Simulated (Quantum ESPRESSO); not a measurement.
## BaFeO3: cost and accuracy of the plane-wave cutoff

Aim: see how far moments and order energies of BaFeO3 move with the plane-wave cutoff, and what each rung costs.

Main program and level: Quantum ESPRESSO 7.5; LDA with U = 4.5 eV on Fe d (ortho-atomic projectors); plane waves with GBRV 1.5 LDA potentials, no spin-orbit coupling (settings of the first rung).

### 1. Starting point

The structure is cubic, space group Pm-3m (No. 221). Conventional cell: a = 3.952 Å, b = 3.952 Å, c = 3.952 Å, α = 90.00°, β = 90.00°, γ = 90.00°. Ba has 12 O at 2.79 Å nearest. Nearest to Fe lie 6 O at 1.98 Å. O has 2 Fe at 1.98 Å and 4 Ba at 2.79 Å nearest. Farther neighbours and most contacts between anions are not listed.

The cell comes from Materials Project 2023-11-01, a database of computed structures, and need not be the stable phase.

### 2. Rung 1, start ferro +

pw.in

```
&CONTROL
  calculation = 'scf'
  prefix = 'pwscf'
  outdir = './tmp'
  pseudo_dir = './pseudo'
  disk_io = 'nowf'
/
&SYSTEM
  ibrav = 0
  celldm(1) = 8
  nat = 5
  ntyp = 3
  ecutwfc = 18
  ecutrho = 126
  nbnd = 33
  occupations = 'smearing'
  smearing = 'fd'
  degauss = 0.00999582
  nspin = 2
  starting_magnetization(1) = 0
  starting_magnetization(2) = 0.25
  starting_magnetization(3) = 0
/
&ELECTRONS
  conv_thr = 1d-08
  electron_maxstep = 150
  mixing_beta = 0.3
/
ATOMIC_SPECIES
Ba    137.3270 ba_lda_v1.uspp.F.UPF
Fe     55.8450 fe_lda_v1.5.uspp.F.UPF
O      15.9990 o_lda_v1.2.uspp.F.UPF
CELL_PARAMETERS alat
   0.9334223469669    0.0000000000000    0.0000000000000
   0.0000000000000    0.9334223469669    0.0000000000000
   0.0000000000000    0.0000000000000    0.9334223469669
ATOMIC_POSITIONS crystal
Ba      0.0000000000    0.0000000000    0.0000000000
Fe      0.5000000000    0.5000000000    0.5000000000
O       0.0000000000    0.5000000000    0.5000000000
O       0.5000000000    0.0000000000    0.5000000000
O       0.5000000000    0.5000000000    0.0000000000
K_POINTS automatic
6 6 6 0 0 0
HUBBARD {ortho-atomic}
U Fe-3d 4.5000
```

Command:

```
> OMP_NUM_THREADS=1 mpirun -n 2 pw.x -nk 2 -in pw.in > pw.out
```

What it wrote:

```text
Program PWSCF v.7.5 starts

     Message from routine setup:
     using ibrav=0 with symmetry is DISCOURAGED, use correct ibrav instead

     K-points division:     npool     =       2
     Subspace diagonalization in iterative solution of the eigenvalue problem:

     bravais-lattice index     =            0
     lattice parameter (alat)  =       8.0000  a.u.
     unit-cell volume          =     416.3941 (a.u.)^3
     number of atoms/cell      =            5
     number of atomic types    =            3
     number of electrons       =        44.00
     number of Kohn-Sham states=           33
     kinetic-energy cutoff     =      18.0000  Ry
     charge density cutoff     =     126.0000  Ry
     scf convergence threshold =      1.0E-08
     mixing beta               =       0.3000
     number of iterations used =            8  plain     mixing
     Exchange-correlation= SLA  PZ   NOGX NOGC
                           (   1   1   0   0   0   0   0)
     Hubbard projectors: ortho-atomic
     Hubbard parameters of DFT+U (Dudarev formulation) in eV:
     U(Fe-3d) =  4.5000

     Internal variables: lda_plus_u =T, lda_plus_u_kind = 0

     Internal variables: orbital_resolved =F, hub_pot_fix =F, apply_U = F

     celldm(1)=   8.000000  celldm(2)=   0.000000  celldm(3)=   0.000000
     celldm(4)=   0.000000  celldm(5)=   0.000000  celldm(6)=   0.000000

     crystal axes: (cart. coord. in units of alat)
               a(1) = (   0.933422   0.000000   0.000000 )
               a(2) = (   0.000000   0.933422   0.000000 )
               a(3) = (   0.000000   0.000000   0.933422 )

     reciprocal axes: (cart. coord. in units 2 pi/alat)
               b(1) = (  1.071326  0.000000  0.000000 )
               b(2) = (  0.000000  1.071326  0.000000 )
               b(3) = (  0.000000  0.000000  1.071326 )

     PseudoPot. # 1 for Ba read from file:
     ba_lda_v1.uspp.F.UPF
     Pseudo is Ultrasoft + core correction, Zval = 10.0

     PseudoPot. # 2 for Fe read from file:
     fe_lda_v1.5.uspp.F.UPF
     Pseudo is Ultrasoft + core correction, Zval = 16.0

     PseudoPot. # 3 for O  read from file:
     o_lda_v1.2.uspp.F.UPF
     Pseudo is Ultrasoft + core correction, Zval =  6.0

     atomic species   valence    mass     pseudopotential
     Ba               10.00   137.32700     Ba( 1.00)
     Fe               16.00    55.84500     Fe( 1.00)
     O                 6.00    15.99900     O ( 1.00)

     Starting magnetic structure
     atomic species   magnetization
     Ba              0.000
     Fe              0.250
     O               0.000

     48 Sym. Ops., with inversion, found

   Cartesian axes

     site n.     atom                  positions (alat units)
         1        Ba     tau(   1) = (   0.0000000   0.0000000   0.0000000  )
         2        Fe     tau(   2) = (   0.4667112   0.4667112   0.4667112  )
         3        O      tau(   3) = (   0.0000000   0.4667112   0.4667112  )
         4        O      tau(   4) = (   0.4667112   0.0000000   0.4667112  )
         5        O      tau(   5) = (   0.4667112   0.4667112   0.0000000  )

     number of k points=    20  Fermi-Dirac smearing, width (Ry)=  0.0100
                       cart. coord. in units 2pi/alat
        k(    1) = (   0.0000000   0.0000000   0.0000000), wk =   0.0046296
        k(    2) = (   0.0000000   0.0000000   0.1785544), wk =   0.0277778
        k(    3) = (   0.0000000   0.0000000   0.3571088), wk =   0.0277778
        k(    4) = (   0.0000000   0.0000000  -0.5356632), wk =   0.0138889
        k(    5) = (   0.0000000   0.1785544   0.1785544), wk =   0.0555556
        [... 15 further k-points ...]

     Dense  grid:     9843 G-vectors     FFT dimensions: (  27,  27,  27)

     Smooth grid:     4337 G-vectors     FFT dimensions: (  24,  24,  24)

     Check: negative core charge=   -0.000203
     Generating pointlists ...
     new r_m :   0.2723 (alat units)  2.1781 (a.u.) for type    1
     new r_m :   0.1925 (alat units)  1.5401 (a.u.) for type    2
     new r_m :   0.1925 (alat units)  1.5401 (a.u.) for type    3

     Initial potential from superposition of free atoms

     starting charge      42.9873, renormalised to      44.0000

     negative rho (up, down):  4.758E-02 4.760E-02

     STARTING HUBBARD OCCUPATIONS:

     =================== HUBBARD OCCUPATIONS ===================
     ------------------------ ATOM    2 ------------------------
     Tr[ns(  2)] (up, down, total) =   5.00000  0.00000  5.00000
     Atomic magnetic moment for atom   2 =   5.00000
     [... lines left out ...]
     Number of occupied Hubbard levels =    5.0000

     Atomic wfc used for Hubbard projectors are orthogonalized

     Starting wfcs are   38 randomized atomic wfcs

     Self-consistent Calculation

     iteration #  1     ecut=    18.00 Ry     beta= 0.30
     Davidson diagonalization with overlap
     ethr =  1.00E-02,  avg # of iterations =  5.4

     =================== HUBBARD OCCUPATIONS ===================
     ------------------------ ATOM    2 ------------------------
     Tr[ns(  2)] (up, down, total) =   4.42829  0.38122  4.80950
     Atomic magnetic moment for atom   2 =   4.04707
     [... lines left out ...]
     Number of occupied Hubbard levels =    4.8095

     negative rho (up, down):  4.589E-02 4.596E-02

     total energy              =    -413.86115499 Ry
     estimated scf accuracy    <       2.53088137 Ry

     total magnetization       =     4.00 Bohr mag/cell
     absolute magnetization    =     4.30 Bohr mag/cell

     iteration #  2     ecut=    18.00 Ry     beta= 0.30
     Davidson diagonalization with overlap
     ethr =  5.75E-03,  avg # of iterations =  2.0

     negative rho (up, down):  4.527E-02 4.534E-02

     total energy              =    -414.00666128 Ry
     estimated scf accuracy    <       2.27769078 Ry

     total magnetization       =     3.45 Bohr mag/cell
     absolute magnetization    =     3.45 Bohr mag/cell

     [... further iterations left out ...]

     iteration # 16     ecut=    18.00 Ry     beta= 0.30
     Davidson diagonalization with overlap
     ethr =  2.02E-10,  avg # of iterations =  1.8

     negative rho (up, down):  4.311E-02 4.309E-02

     total energy              =    -414.28972771 Ry
     estimated scf accuracy    <       0.00000001 Ry

     total magnetization       =     4.30 Bohr mag/cell
     absolute magnetization    =     4.38 Bohr mag/cell

     iteration # 17     ecut=    18.00 Ry     beta= 0.30
     Davidson diagonalization with overlap
     ethr =  2.35E-11,  avg # of iterations =  1.0

     negative rho (up, down):  4.311E-02 4.309E-02

     Magnetic moment per site  (integrated on atomic sphere of radius R)
     atom   1 (R=0.272)  charge=  6.7864  magn=  0.0168
     atom   2 (R=0.193)  charge= 13.1561  magn=  3.4594
     atom   3 (R=0.193)  charge=  5.3686  magn=  0.1501
     atom   4 (R=0.193)  charge=  5.3686  magn=  0.1501
     atom   5 (R=0.193)  charge=  5.3686  magn=  0.1501

     End of self-consistent calculation

     =================== HUBBARD OCCUPATIONS ===================
     ------------------------ ATOM    2 ------------------------
     Tr[ns(  2)] (up, down, total) =   4.81431  1.14297  5.95728
     Atomic magnetic moment for atom   2 =   3.67134
     [... lines left out ...]
     Number of occupied Hubbard levels =    5.9573

     [... lines left out ...]
     the Fermi energy is    10.2366 ev

!    total energy              =    -414.28972776 Ry
     estimated scf accuracy    <          6.8E-09 Ry
     smearing contrib. (-TS)   =      -0.00888025 Ry
     internal energy E=F+TS    =    -414.28084751 Ry

     The total energy is F=E-TS. E is the sum of the following terms:
     one-electron contribution =    -195.62398055 Ry
     hartree contribution      =     121.29553710 Ry
     xc contribution           =     -77.12575094 Ry
     ewald contribution        =    -262.99924120 Ry
     Hubbard energy            =       0.17258809 Ry

     total magnetization       =     4.30 Bohr mag/cell
     absolute magnetization    =     4.38 Bohr mag/cell

     convergence has been achieved in  17 iterations

=------------------------------------------------------------------------------=
   JOB DONE.
=------------------------------------------------------------------------------=
```

Run time: 19 s. Hardware: 2 MPI ranks of Intel Xeon Platinum 8175M at 2.50GHz (Skylake/Cascade Lake), shared host; peak memory 0.2 GiB; 37 s of CPU time.

Spin moment in the atom's sphere by atom:

```csv
atom,spin moment in the atom's sphere (μB)
Ba1,0.02
Fe2,3.46
O3,0.15
O4,0.15
O5,0.15
```

Read from the output:

```yaml
magnetization: 4.298 μB
final_state: ferromagnetic
```

### 3. Rung 1, start antiferro q=(1/2,1/2,1/2) +-

The wavevector q is in fractions of the reciprocal vectors of the crystal's primitive cell, as the cells of these inputs are built from it; moments change sign between cells as cos(2π q·R).

pw.in

```
&CONTROL
  calculation = 'scf'
  prefix = 'pwscf'
  outdir = './tmp'
  pseudo_dir = './pseudo'
  disk_io = 'nowf'
/
&SYSTEM
  ibrav = 0
  celldm(1) = 8
  nat = 10
  ntyp = 4
  ecutwfc = 18
  ecutrho = 126
  nbnd = 58
  occupations = 'smearing'
  smearing = 'fd'
  degauss = 0.00999582
  nspin = 2
  starting_magnetization(1) = 0
  starting_magnetization(2) = 0.25
  starting_magnetization(3) = -0.25
  starting_magnetization(4) = 0
/
&ELECTRONS
  conv_thr = 2d-08
  electron_maxstep = 150
  mixing_beta = 0.3
/
ATOMIC_SPECIES
Ba    137.3270 ba_lda_v1.uspp.F.UPF
Fe1    55.8450 fe_lda_v1.5.uspp.F.UPF
Fe2    55.8450 fe_lda_v1.5.uspp.F.UPF
O      15.9990 o_lda_v1.2.uspp.F.UPF
CELL_PARAMETERS alat
   1.8668446939339    0.0000000000000    0.0000000000000
   0.9334223469669    0.9334223469669    0.0000000000000
   0.9334223469669    0.0000000000000    0.9334223469669
ATOMIC_POSITIONS crystal
Ba      0.0000000000    0.0000000000    0.0000000000
Ba      0.5000000000    0.0000000000    0.0000000000
Fe1     0.7500000000    0.5000000000    0.5000000000
Fe2     0.2500000000    0.5000000000    0.5000000000
O       0.5000000000    0.5000000000    0.5000000000
O       0.0000000000    0.5000000000    0.5000000000
O       0.0000000000    0.0000000000    0.5000000000
O       0.5000000000    0.0000000000    0.5000000000
O       0.0000000000    0.5000000000    0.0000000000
O       0.5000000000    0.5000000000    0.0000000000
K_POINTS automatic
3 6 6 0 0 0
HUBBARD {ortho-atomic}
U Fe1-3d 4.5000
U Fe2-3d 4.5000
```

What it wrote:

```text
     [... lines left out ...]
Program PWSCF v.7.5 starts
     [... lines left out ...]
     number of atoms/cell      =           10
     [... lines left out ...]
     number of electrons       =        88.00
     number of Kohn-Sham states=           58
     kinetic-energy cutoff     =      18.0000  Ry
     charge density cutoff     =     126.0000  Ry
     scf convergence threshold =      2.0E-08
     [... lines left out ...]
     48 Sym. Ops., with inversion, found (24 have fractional translation)
     [... lines left out ...]
     number of k points=    10  Fermi-Dirac smearing, width (Ry)=  0.0100
     [... lines left out ...]
     iteration # 24     ecut=    18.00 Ry     beta= 0.30
     [... lines left out ...]
     Magnetic moment per site  (integrated on atomic sphere of radius R)
     atom   1 (R=0.272)  charge=  6.7845  magn=  0.0000
     atom   2 (R=0.272)  charge=  6.7845  magn=  0.0000
     atom   3 (R=0.193)  charge= 13.1883  magn=  3.5113
     atom   4 (R=0.193)  charge= 13.1883  magn= -3.5112
     atom   5 (R=0.193)  charge=  5.3639  magn=  0.0002
     atom   6 (R=0.193)  charge=  5.3639  magn=  0.0002
     atom   7 (R=0.193)  charge=  5.3642  magn=  0.0002
     atom   8 (R=0.193)  charge=  5.3642  magn=  0.0002
     atom   9 (R=0.193)  charge=  5.3642  magn=  0.0002
     atom  10 (R=0.193)  charge=  5.3642  magn=  0.0002
     [... lines left out ...]
     Tr[ns(  3)] (up, down, total) =   4.85656  1.11426  5.97082
     [... lines left out ...]
     Tr[ns(  4)] (up, down, total) =   1.11432  4.85650  5.97081
     [... lines left out ...]
     the Fermi energy is    10.0760 ev
!    total energy              =    -828.54723640 Ry
     estimated scf accuracy    <          2.9E-09 Ry
     smearing contrib. (-TS)   =      -0.03091738 Ry
     [... lines left out ...]
     total magnetization       =     0.00 Bohr mag/cell
     absolute magnetization    =     7.80 Bohr mag/cell
     convergence has been achieved in  24 iterations
```

The job ended after 58 s (2 MPI ranks; peak memory 0.34 GiB).

Spin moment in the atom's sphere by atom:

```
atom  spin moment in the atom's sphere (μB)
 Ba1                                   0.00
 Ba2                                   0.00
 Fe3                                   3.51
 Fe4                                  -3.51
  O5                                   0.00
  O6                                   0.00
  O7                                   0.00
  O8                                   0.00
  O9                                   0.00
 O10                                   0.00
```

Numbers from this step:

```yaml
magnetization: 0 μB
final_state: antiferromagnetic
```

### 4. Rung 2, start ferro +

pw.in

```
&CONTROL
  calculation = 'scf'
  prefix = 'pwscf'
  outdir = './tmp'
  pseudo_dir = './pseudo'
  disk_io = 'nowf'
/
&SYSTEM
  ibrav = 0
  celldm(1) = 8
  nat = 5
  ntyp = 3
  ecutwfc = 24
  ecutrho = 168
  nbnd = 33
  occupations = 'smearing'
  smearing = 'fd'
  degauss = 0.00999582
  nspin = 2
  starting_magnetization(1) = 0
  starting_magnetization(2) = 0.25
  starting_magnetization(3) = 0
/
&ELECTRONS
  conv_thr = 1d-08
  electron_maxstep = 150
  mixing_beta = 0.3
/
ATOMIC_SPECIES
Ba    137.3270 ba_lda_v1.uspp.F.UPF
Fe     55.8450 fe_lda_v1.5.uspp.F.UPF
O      15.9990 o_lda_v1.2.uspp.F.UPF
CELL_PARAMETERS alat
   0.9334223469669    0.0000000000000    0.0000000000000
   0.0000000000000    0.9334223469669    0.0000000000000
   0.0000000000000    0.0000000000000    0.9334223469669
ATOMIC_POSITIONS crystal
Ba      0.0000000000    0.0000000000    0.0000000000
Fe      0.5000000000    0.5000000000    0.5000000000
O       0.0000000000    0.5000000000    0.5000000000
O       0.5000000000    0.0000000000    0.5000000000
O       0.5000000000    0.5000000000    0.0000000000
K_POINTS automatic
6 6 6 0 0 0
HUBBARD {ortho-atomic}
U Fe-3d 4.5000
```

What it wrote:

```text
     [... lines left out ...]
Program PWSCF v.7.5 starts
     [... lines left out ...]
     number of atoms/cell      =            5
     [... lines left out ...]
     number of electrons       =        44.00
     number of Kohn-Sham states=           33
     kinetic-energy cutoff     =      24.0000  Ry
     charge density cutoff     =     168.0000  Ry
     scf convergence threshold =      1.0E-08
     [... lines left out ...]
     48 Sym. Ops., with inversion, found
     [... lines left out ...]
     number of k points=    20  Fermi-Dirac smearing, width (Ry)=  0.0100
     [... lines left out ...]
     iteration # 13     ecut=    24.00 Ry     beta= 0.30
     [... lines left out ...]
     Magnetic moment per site  (integrated on atomic sphere of radius R)
     atom   1 (R=0.272)  charge=  6.7846  magn=  0.0085
     atom   2 (R=0.193)  charge= 13.0067  magn=  3.6010
     atom   3 (R=0.193)  charge=  5.3632  magn=  0.0904
     atom   4 (R=0.193)  charge=  5.3632  magn=  0.0904
     atom   5 (R=0.193)  charge=  5.3632  magn=  0.0904
     [... lines left out ...]
     Tr[ns(  2)] (up, down, total) =   4.82157  0.97833  5.79991
     [... lines left out ...]
     the Fermi energy is    10.3455 ev
!    total energy              =    -417.13824828 Ry
     estimated scf accuracy    <          5.2E-09 Ry
     smearing contrib. (-TS)   =      -0.00785430 Ry
     [... lines left out ...]
     total magnetization       =     4.21 Bohr mag/cell
     absolute magnetization    =     4.35 Bohr mag/cell
     convergence has been achieved in  13 iterations
```

Elapsed: 22 s, on 2 MPI ranks; peak memory 0.28 GiB; 43 s of CPU time.

Read from the output:

| Item | Value |
| --- | --- |
| magnetization | 4.214 μB |
| final state | ferromagnetic |
| largest moment | 3.601 μB |

[end of part 1 of 3]

[Logs and program files are shortened in this print: banners, set-up blocks, solver, clock and traceback lines can be left out without a mark of their own.]

[Logs are printed without paths, hosts, clocks, repeated set-up lines and the standing remarks that a program may print on its own settings, such as how far it seeks lower states.]

[Hosts, paths, dates, database ids (printed as entryN), source tags and the programs' standing remarks are cut or masked in the printed files.]

[Where a cell is said to come from a database of computed structures, the database is the Materials Project.]
